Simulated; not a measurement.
## Rb3N (model cell, started as BiF3 type): phonon inputs changed

Which inputs matter for the phonons of Rb3N (model cell, started as BiF3 type), and which break the run?

Calculated with an electronic-structure code; DFT PBEsol, scalar-relativistic, plane waves, PAW.

The structure was built from a prototype and need not be the compound's stable phase.

### Step 1. The starting structure

The structure is cubic, space group Fm-3m (No. 225). Conventional cell: a = 7.569 Å, b = 7.569 Å, c = 7.569 Å, α = 90.00°, β = 90.00°, γ = 90.00°. Nearest to N lie 14 Rb at 3.28 to 3.78 Å. Rb has 4 Rb at 3.28 Å and 4 N at 3.28 Å nearest. Nearest to Rb lie 8 Rb at 3.28 Å and 6 N at 3.78 Å. Farther neighbours and most contacts between anions are not listed.

As a file:

```cif
data_structure
_symmetry_space_group_name_H-M 'Fm-3m'
_symmetry_Int_Tables_number 225
_cell_length_a 7.5685
_cell_length_b 7.5685
_cell_length_c 7.5685
_cell_angle_alpha 90.000
_cell_angle_beta 90.000
_cell_angle_gamma 90.000
_cell_volume 433.55
loop_
_atom_site_label
_atom_site_type_symbol
_atom_site_symmetry_multiplicity
_atom_site_Wyckoff_symbol
_atom_site_fract_x
_atom_site_fract_y
_atom_site_fract_z
_atom_site_occupancy
N1 N 4 a 0.00000 0.00000 0.00000 1
Rb1 Rb 8 c 0.25000 0.75000 0.75000 1
Rb2 Rb 4 b 0.50000 0.00000 0.00000 1
```

### Step 2. Response at finite wavevector

The cell comes from relaxations at this level that are not shown. Stability and thermal properties need the whole zone. Linear response on a 2×2×2 q mesh gives force constants as far as a supercell of that size would.

input.yaml reads:

```yaml
crystal:
  lattice:
    - [0.0, 3.7842650156, 3.7842650156]
    - [3.7842650156, 0.0, 3.7842650156]
    - [3.7842650156, 3.7842650156, 0.0]
  atoms:
    - { symbol: "N", position: [0.0, 0.0, 0.0] }
    - { symbol: Rb, position: [0.25, 0.25, 0.25] }
    - { symbol: Rb, position: [0.75, 0.75, 0.75] }
    - { symbol: Rb, position: [0.5, 0.5, 0.5] }
kpoints:
  mp_grid: { grid: [8, 8, 8] }
hamiltonian:
  xc: pbesol
scf:
  occupations: { method: methfessel_paxton, width: 0.15 }
output:
  eigenvalues: true
phonons:
  method: dfpt
  qmesh: [2, 2, 2]
  temperatures: { t_max: 1000, t_step: 50 }
  qpath:
    path:
      - [[0.0, 0.0, 0.0], [0.5, 0.0, 0.5], [0.625, 0.25, 0.625]]
      - [[0.375, 0.375, 0.75], [0.0, 0.0, 0.0], [0.5, 0.5, 0.5], [0.5, 0.25, 0.75], [0.5, 0.0, 0.5]]
    npoints: 10
```

Run with:

```
$ dft run input.yaml --threads 4 --pin off --max-ram 7168MiB --backend cpu --events-out ev --progress --plain --runs-dir out
```

Numbers of over 12 decimals in the logs are rounded to 6 here.

The program printed:

```text
Warning: phonons: the dynamical matrix that this run interpolates holds no multipole term above the dipole-dipole one, and a site of this crystal is no centre of inversion, so its interpolated transverse optical and acoustic branches and sound speeds can stay off near Gamma, and the density of states and the thermodynamics with them. What a run solves at a wave vector of phonons.qpoints, Gamma apart, where the deck admits one, is free of this, and under fd what a larger phonons.supercell samples
Engine: dft, x86_64-unknown-linux-gnu
Pseudopotentials: kind: paw
Pseudopotential: N, paw, valence charge 5, recommended cutoff 420 eV (normal), N.paw
Pseudopotential: Rb, paw, valence charge 9, recommended cutoff 420 eV (normal), Rb.paw
Functional definition: PBEsol
  exchange = pbesol_x
  correlation = pbesol_c
Crystal: 4 atoms, lattice volume = 108.386 Å³
Basis set: ecut = 420 eV, 2085 PW (Γ), exchange–correlation on 72×72×72 points (8 copies of the dense FFT grid, shifted against one another)
Bands: 20, of which v1, the nominal top of the filled ones, is band 16 counted from 1 (15 counted from 0)
Symmetry: 48 space group operations
k-points: 29 of 512
Non-local potential: N, projectors of the file, l = 0: 2, l = 1: 2, l = 2: 1
Non-local potential: Rb, projectors of the file, l = 0: 3, l = 1: 2, l = 2: 2
PAW form: soft (Blöchl's): semilocal exchange-correlation on the pseudo side does not see the compensation charge
PAW frozen core: N, regenerated for the run's functional, and the local potential with it (the file was generated under x = pbe(κ = 0.804, μ = 0.219515), c = pbe(β = 0.066725))
PAW frozen core: Rb, regenerated for the run's functional, and the local potential with it (the file was generated under x = pbe(κ = 0.804, μ = 0.219515), c = pbe(β = 0.066725))
PAW one-centre angular grid: N, 110 points (default); XC on 64 Gauss nodes
PAW one-centre angular grid: Rb, 110 points (default); XC on 64 Gauss nodes
Initial density: superposition of atomic densities (neutral atoms: chi_scale 0, normalization atom), corrected by the library's trained network
Initial wavefunctions: pseudopotential atomic-orbital guess
Functional: x = pbesol(κ = 0.804, μ = 0.123457), c = pbesol(β = 0.046)
SCF iter   1: F=—  HF=-10026.298279 eV  |F-HF|=—  |Δ(HF+E_count)|=         —  Δρ=1.60e-2  dr2=4.90e-1  ethr=1.77e-3  ⟨swp⟩=8.4  Hψ=3127  notcnv=0
preconditioner: auto → Kerker (q_TF=auto, 2.226 Å⁻¹)  [metal: Δε(μ)=0.064 eV  Ē_g=12.248 eV  σ=0.150 eV  W_gap=0.33  n_scr=14 (ndim 8)  ℏωp=18.2 eV  f_vac=0.000  D(μ)=0.61/eV (n_scr^D=0)]
SCF iter   2: F=—  HF=-10026.255980 eV  |F-HF|=—  |Δ(HF+E_count)|=   4.23e-2  S|Δr|=    0.00e0  Δρ=1.06e-2  dr2=1.52e-1  ethr=1.53e-3  ⟨swp⟩=2.0  Hψ=1020  notcnv=0
preconditioner: auto → none  [insulator: Δε(μ)=0.129 eV  Ē_g=12.311 eV  σ=0.150 eV  W_gap=0.51  n_scr=14 (ndim 8)  ℏωp=18.2 eV  f_vac=0.000  D(μ)=0.89/eV (n_scr^D=0)  ε∞_Penn≈3.2]
SCF iter   3: F=—  HF=-10026.232218 eV  |F-HF|=—  |Δ(HF+E_count)|=   2.38e-2  S|Δr|=    0.00e0  Δρ=1.18e-3  dr2=2.32e-3  ethr=4.75e-4  ⟨swp⟩=2.0  Hψ=682  notcnv=0
SCF iter   4: F=—  HF=-10026.231595 eV  |F-HF|=—  |Δ(HF+E_count)|=   6.23e-4  S|Δr|=    0.00e0  Δρ=3.39e-4  dr2=9.20e-5  ethr=7.24e-6  ⟨swp⟩=2.1  Hψ=920  notcnv=0
SCF iter   5: F=—  HF=-10026.231614 eV  |F-HF|=—  |Δ(HF+E_count)|=   1.86e-5  S|Δr|=    0.00e0  Δρ=7.22e-5  dr2=8.48e-6  ethr=2.88e-7  ⟨swp⟩=2.0  Hψ=1032  notcnv=0
SCF iter   6: F=—  HF=-10026.231620 eV  |F-HF|=—  |Δ(HF+E_count)|=   6.11e-6  S|Δr|=    0.00e0  Δρ=2.49e-5  dr2=3.74e-7  ethr=2.65e-8  ⟨swp⟩=2.0  Hψ=872  notcnv=0
SCF iter   7: F=—  HF=-10026.231617 eV  |F-HF|=—  |Δ(HF+E_count)|=   2.64e-6  S|Δr|=    0.00e0  Δρ=6.93e-6  dr2=4.69e-8  ethr=1.17e-9  ⟨swp⟩=2.2  Hψ=965  notcnv=0
SCF iter   8: F=—  HF=-10026.231617 eV  |F-HF|=—  |Δ(HF+E_count)|=   1.56e-8  S|Δr|=    0.00e0  Δρ=1.61e-6  dr2=2.65e-9  ethr=1.46e-10  ⟨swp⟩=2.0  Hψ=1022  notcnv=0
SCF iter   9: F=—  HF=-10026.231617 eV  |F-HF|=—  |Δ(HF+E_count)|=  8.84e-10  S|Δr|=    0.00e0  Δρ=1.48e-7  dr2=2.17e-11  ethr=8.30e-12  ⟨swp⟩=2.3  Hψ=932  notcnv=0
SCF iter  10: F=-10026.231617 eV  HF=-10026.231617 eV  |F-HF|=3.64e-12  |Δ(HF+E_count)|=  7.28e-12  S|Δr|=    0.00e0  Δρ=8.48e-9  dr2=1.08e-13  ethr=1.00e-12  ⟨swp⟩=6.7  Hψ=3061  notcnv=0
the search or the solves at the SCF's close seem to have found levels that the self-consistency loop had missed (the run counts 1). By its estimate they hold under 1e-12 electrons; where the run keeps them, the occupations were computed again with them
SCF 1 converged in 10 iterations: F = -10026.231617 eV  dr2 = 1.08e-13
  greatest PAW one-centre occupation: 0.974 electrons in one spin orbital (limit 2), on the Rb atom at site 2 (counted from 0), in its partial waves of l = 0
Initial density: read from a saved state, or passed on in memory by an earlier SCF of this step, an earlier step, the calling program or the single point that the run made first
[...]
eigensolver tolerance schedule: the retry pair's looser diagonalisation over-reported the residual by 342268.41 of it (diagonalisation noise at an unbounded share of the residual, at the tolerance the schedule requests for it); recorded, not acted on — ethr = c·dr2/N_el stays at c = 1.0e-1
preconditioner: auto → Kerker (q_TF=auto, 2.226 Å⁻¹)  [metal: Δε(μ)=0.056 eV  Ē_g=12.297 eV  σ=0.150 eV  W_gap=0.30  n_scr=14 (ndim 8)  ℏωp=18.2 eV  f_vac=0.000  D(μ)=0.83/eV (n_scr^D=0)]
[...]
SCF 2 converged in 9 iterations: F = -10026.231617 eV  dr2 = 5.54e-12
k-points: 59 of 512 (irreducible under 8 space group operations, time reversal used)
[...]
SCF iter   1: F=—  HF=-10026.234427 eV  |F-HF|=—  |Δ(HF+E_count)|=         —  Δρ=1.61e-4  dr2=6.09e-5  ethr=3.79e-6  ⟨swp⟩=3.4  Hψ=8565  notcnv=0  defer=113
preconditioner: auto → none  [insulator: Δε(μ)=0.005 eV  Ē_g=12.296 eV  n_scr=14 (ndim 8)  ℏωp=18.2 eV  f_vac=0.000  ε∞_Penn≈3.2]
SCF iter   2: F=—  HF=-10026.234467 eV  |F-HF|=—  |Δ(HF+E_count)|=   4.05e-5  Δρ=4.57e-4  dr2=3.72e-4  ethr=1.90e-7  ⟨swp⟩=2.2  Hψ=1561  notcnv=0  defer=94
SCF iter   3: F=—  HF=-10026.234418 eV  |F-HF|=—  |Δ(HF+E_count)|=   4.87e-5  Δρ=9.24e-6  dr2=1.76e-7  ethr=1.90e-7  ⟨swp⟩=2.0  Hψ=1416  notcnv=0  defer=59
SCF iter   4: F=—  HF=-10026.234418 eV  |F-HF|=—  |Δ(HF+E_count)|=   8.83e-8  Δρ=1.93e-6  dr2=3.63e-9  ethr=5.49e-10  ⟨swp⟩=2.1  Hψ=1979  notcnv=0  defer=11
SCF iter   5: F=—  HF=-10026.234418 eV  |F-HF|=—  |Δ(HF+E_count)|=  3.44e-10  Δρ=7.05e-7  dr2=6.23e-10  ethr=1.13e-11  ⟨swp⟩=2.2  Hψ=2062  notcnv=0  defer=11
[...]
SCF iter   3: F=—  HF=-10026.231997 eV  |F-HF|=—  |Δ(HF+E_count)|=   1.56e-6  Δρ=6.07e-5  dr2=2.45e-6  ethr=1.41e-8
SCF iter   4: F=-10026.231997 eV  HF=-10026.231997 eV  |F-HF|=2.81e-8  |Δ(HF+E_count)|=   3.98e-7  Δρ=8.04e-6  dr2=2.07e-8  ethr=7.64e-9
SCF 1 converged in 4 iterations: F = -10026.231997 eV  dr2 = 2.07e-8
DFPT response loops at Γ: preconditioner auto → Resta (q_TF=auto, 2.226 Å⁻¹)  ε∞=35.5 (no band partly filled); β = 1.00, the filter's whole step (`scf.mixing.beta` (0.50) is not read by the response loops at its default; to damp them type it under 1.00, their step now; it binds the ground state too); Broyden in place of MSR1
NSCF: frozen V_eff on 29 k-points
NSCF: frozen V_eff on 59 k-points
DFPT response loops at q = (0, 0, 0) (fractional): preconditioner auto → Kerker (q_TF=auto, 2.226 Å⁻¹) (partly filled bands, converged f_vac=0.000); β = 1.00, the filter's whole step (`scf.mixing.beta` (0.50) is not read by the response loops under this deck's `scf.mixing.preconditioner`; to damp them name `kerker` or `kerker_dos`, under which they read `scf.mixing.beta`, and type it under 1.00, their step now; both keys bind the ground state too); Broyden in place of MSR1
NSCF: frozen V_eff on 300 k-points
DFPT response loops at q = (0, 0, -0.5) (fractional): mixed as the last ones told, above
NSCF: frozen V_eff on 190 k-points
DFPT response loops at q = (0, -0.5, -0.5) (fractional): mixed as the last ones told, above
SCF converged after 10 iterations
Stability not checked: this state was not tested for a lower state beside it, because cold or Methfessel-Paxton smearing, or corrected tetrahedra, fill the levels in a way that the test cannot read (fill_not_monotonic; see scf.lower_state_search)
Free energy (F): -10026.231617 eV
Harris-Foulkes:  -10026.231617 eV  (|F-HF|=3.64e-12)
Internal energy: -10026.240963 eV  (E = F + TS)
E sigma→0 (E₀):  -10026.233954 eV
Entropy (-TS):   0.009346 eV (2.337 meV/atom)
Fermi energy:    7.473029 eV
Step filling:    the computed levels leave a gap of 0.0046 eV = 0.0 smearing widths at the electron count; against every level under it full and every level over it empty, smearing changes F+E_penalty+E_count by +2.809 meV and its σ→0 estimate by +0.473 meV
--- Per-component energies (eV) ---
  E_band       = -183.878068
  E_kinetic    = 702.070262
  E_local      = -1577.375172  (includes V_loc(G=0)·N_el)
  E_nonlocal   = 570.298733
  E_hartree    = 368.562134
  E_xc         = -447.044403
  E_vxc        = -484.664147  (∫ρ·V_xc dr)
  E_paw        = -7828.547248  (= ΣΔE_a)
  E_vpaw       = -131.332081  (= ΣTr[D̂ρ^β])
  E_aug_tail   = 0.000077  (compensation charges beyond the density's cutoff)
  E_ewald      = -1814.604456
  E_core_change = 0.399111  (= ΣΔE_core)
  E_smearing   = 0.009346  (= −TS)
  E_closure    = -0.000000  (closes the sum)
  Σ components = -10026.231617   (vs F -10026.231617, Δ=0.00e0)
--- Band table (eV; the first three rows and the last of 29) ---
  k-point 0: bands = [... 12 lower, -3.1507, 7.1015, 7.1015, 7.1015, 7.4782, 8.8577, 8.8577, 11.7513]
  k-point 1: bands = [... 12 lower, -3.0896, 6.7625, 7.0641, 7.0641, 8.1038, 9.1034, 9.1034, 11.3964]
  k-point 2: bands = [... 12 lower, -2.9972, 6.6221, 7.0150, 7.0150, 9.0081, 9.7314, 9.7314, 10.7696]
  k-point 28: bands = [... 12 lower, -2.8859, 6.9775, 6.9775, 7.2984, 9.7949, 9.9423, 9.9423, 10.2637]
--- Phonons (Γ-DFPT): 3 representative perturbations + reference (Σ response iterations 9) ---
  ASR residual: 2.308e-5 → 0.000e0 eV/Å²; symmetrization residual: 7.669e-7 eV/Å²
  ASR residual per site (eV/Å²): 4.36e-6 5.95e-6 5.95e-6 2.31e-5
  Γ frequencies (cm⁻¹): -85.39 -85.39 -85.39 0.00 0.00 0.00 88.58 88.58 88.58 107.09 107.09 107.09
  Unit cell's response to a homogeneous field: 3 representative field directions (Σ response iterations 12)
  ε∞ (high-frequency dielectric tensor):
        9.262739     0.000000     0.000000
        0.000000     9.262739     0.000000
        0.000000     0.000000     9.262739
  ε⁰ (static dielectric tensor): not given — the deck does not say what the cell's rigid motions are, and on a molecule in a box or a wire the rigid rotations would enter the sum over the modes at Γ. For a crystal or a slab, whose only rigid motions are the translations, set phonons.rigid_motions: translations.
  Born effective charges Z* (e; rows j = field, columns β = displacement):
    site 0:
        -2.78204   -0.00000   -0.00000
         0.00000   -2.78204   -0.00000
         0.00000    0.00000   -2.78204
    site 1:
         0.80642    0.00000    0.00000
        -0.00000    0.80642   -0.00000
        -0.00000    0.00000    0.80642
    site 2:
         0.80642    0.00000    0.00000
        -0.00000    0.80642    0.00000
         0.00000   -0.00000    0.80642
    site 3:
         1.16920   -0.00000    0.00000
         0.00000    1.16920    0.00000
        -0.00000   -0.00000    1.16920
  Z* charge neutrality: 3.356e-3 e pre-enforcement
  solved inside a basis spanned on the 8×8×8 k-mesh, on 10×10×10 k-points transformed towards the longest dipole: ε∞ is read to err by 3.1e-2, Z* by 1.3e-2 e; Z* is corrected for what the basis lacks
  optical modes at Γ without the LO–TO term, one row a degenerate level:
      ω (cm⁻¹)  modes    IR ((D/Å)²/amu)
        -85.39      3            38.8647
         88.58      3             0.0000
        107.09      3             1.5398
  optical modes at Γ + LO–TO along q̂ = [1.0000, 0.0000, 0.0000]:
      ω (cm⁻¹)  modes    IR ((D/Å)²/amu)
        -85.39      2            25.9098
         88.58      3             0.0000
         98.53      1             1.0541
        107.09      2             1.0266
        151.93      1            12.4141
  optical modes at Γ + LO–TO along q̂ = [0.0000, 1.0000, 0.0000]:
      ω (cm⁻¹)  modes    IR ((D/Å)²/amu)
        -85.39      2            25.9098
         88.58      3             0.0000
         98.53      1             1.0541
        107.09      2             1.0266
        151.93      1            12.4141
  optical modes at Γ + LO–TO along q̂ = [0.0000, 0.0000, 1.0000]:
      ω (cm⁻¹)  modes    IR ((D/Å)²/amu)
        -85.39      2            25.9098
         88.58      3             0.0000
         98.53      1             1.0541
        107.09      2             1.0266
        151.93      1            12.4141
--- Phonons (arbitrary-q DFPT): 3 irreducible q on the 2×2×2 mesh ---
  q = [0.0000, 0.0000, 0.0000] (star 1, of the zone-centre solve; hermiticity 8.11e-7, symmetrization 4.82e-14): -85.39 -85.39 -85.39 0.00 0.00 0.00 88.58 88.58 88.58 107.09 107.09 107.09
  q = [0.0000, 0.0000, -0.5000] (star 4, 3 solved perturbations on 150 of 512 k-point pairs; hermiticity 2.34e-5, symmetrization 1.23e-5): -57.26 -57.26 -30.11 -30.11 20.60 49.28 81.88 81.88 114.92 114.92 120.60 177.60
  q = [0.0000, -0.5000, -0.5000] (star 3, 6 solved perturbations in 462 linear systems a pass and spin channel, the states on 95 of 512 k-point pairs; hermiticity 1.16e-6, symmetrization 1.44e-7): -90.12 -90.12 -38.36 -38.36 27.67 52.19 62.18 62.18 103.28 135.43 135.43 178.13
  sum rule: each row above includes the acoustic sum rule's correction from the zone centre's row sums; it moved no ω² by more than (0.29 cm⁻¹)²
  mesh force constants: q→R imaginary residual 3.41e-17; ASR residual 2.308e-5 → 0.000e0 eV/Å²; symmetrization residual 1.776e-15 eV/Å²
  interpolated dispersion: 63 rows × 12 modes
  density of states and harmonic sums: on the 14×14×14 q-mesh, interpolated from the force constants of a 2×2×2 supercell (with the dipole–dipole term)
  largest difference from the sums on the solved wave vectors: F 3.04e-2 eV, S 4.73e-5 and C_V 1.70e-5 eV/K
  zero-point energy: 0.046937 eV/cell   skipped modes (ω ≤ 0): 423, of them read as no rigid motion or as one in doubt: 420 (4.052e0 modes/cell left out, lowest -90.12 cm⁻¹)   left out of the sums: 3.38e-1 of the cell's modes: C_V's classical limit lies that fraction below 3 k_B per atom; for a crystal, a wire or a layer, F and S can be off by more, and a phonons.interpolated_qmesh denser along its periods is the remedy for the sampling
```

Wall time 50 s (4 threads of Intel Xeon 6975P-C (Granite Rapids), shared host); peak memory 1.2 GiB; 2.8 min of CPU time.

The column dr2 measures how far the density is from self-consistency, as an energy; F and HF (Harris–Foulkes) agree once it is small.

Numbers from this step:

| Property | Result |
| --- | --- |
| volume per atom | 27.10 Å³ |
| gap on the k-mesh | 0 eV |
| sum-rule residual before enforcement | 2.31e-5 eV/Å² |
| miss of the charge sum rule | 0.003356 e |
| estimated error of the dielectric tensor | 0.03128 |
| estimated error of the Born charges | 0.01272 e |
| lowest frequency on the path | -90.12 cm⁻¹ |
| point group | m-3m |
| highest frequency on the path or at a solved wavevector | 178.1 cm⁻¹ |
| highest optical mode at the zone centre (no LO-TO term) | 107.1 cm⁻¹ |
| lowest optical zone-centre mode | -85.39 cm⁻¹ |
| mean high-frequency dielectric constant | 9.263 |
| largest Born charge (third of the trace) | -2.782 e |
| top of the zone-centre spectrum with the field | 151.9 cm⁻¹ |
| lowest mode on the q mesh (acoustic modes at Γ apart) | -90.12 cm⁻¹ |

Frequencies (cm⁻¹) solved at each irreducible wavevector; negative means imaginary. Frequencies by wavevector, by row:

```tsv
q in reciprocal lattice units	star	mode 1	mode 2	mode 3	mode 4	mode 10	mode 11	mode 12
0 0 0	1	-85.4	-85.4	-85.4	0	107.1	107.1	107.1
0 0 -0.5	4	-57.3	-57.3	-30.1	-30.1	114.9	120.6	177.6
0 -0.5 -0.5	3	-90.1	-90.1	-38.4	-38.4	135.4	135.4	178.1
```

Symmetry leaves 3 wavevectors to solve. The lowest mode among them, the acoustic zeros apart, lies at q = (0, -0.5, -0.5) and is imaginary, 90.1i cm⁻¹, so the energy falls along it.

[end of part 1 of 2]

[Logs are printed without paths, hosts, clocks, repeated set-up lines and the standing remarks that a program may print on its own settings, such as how far it seeks lower states.]

[Hosts, paths, dates, database ids (printed as entryN), source tags and the programs' standing remarks are cut or masked in the printed files.]
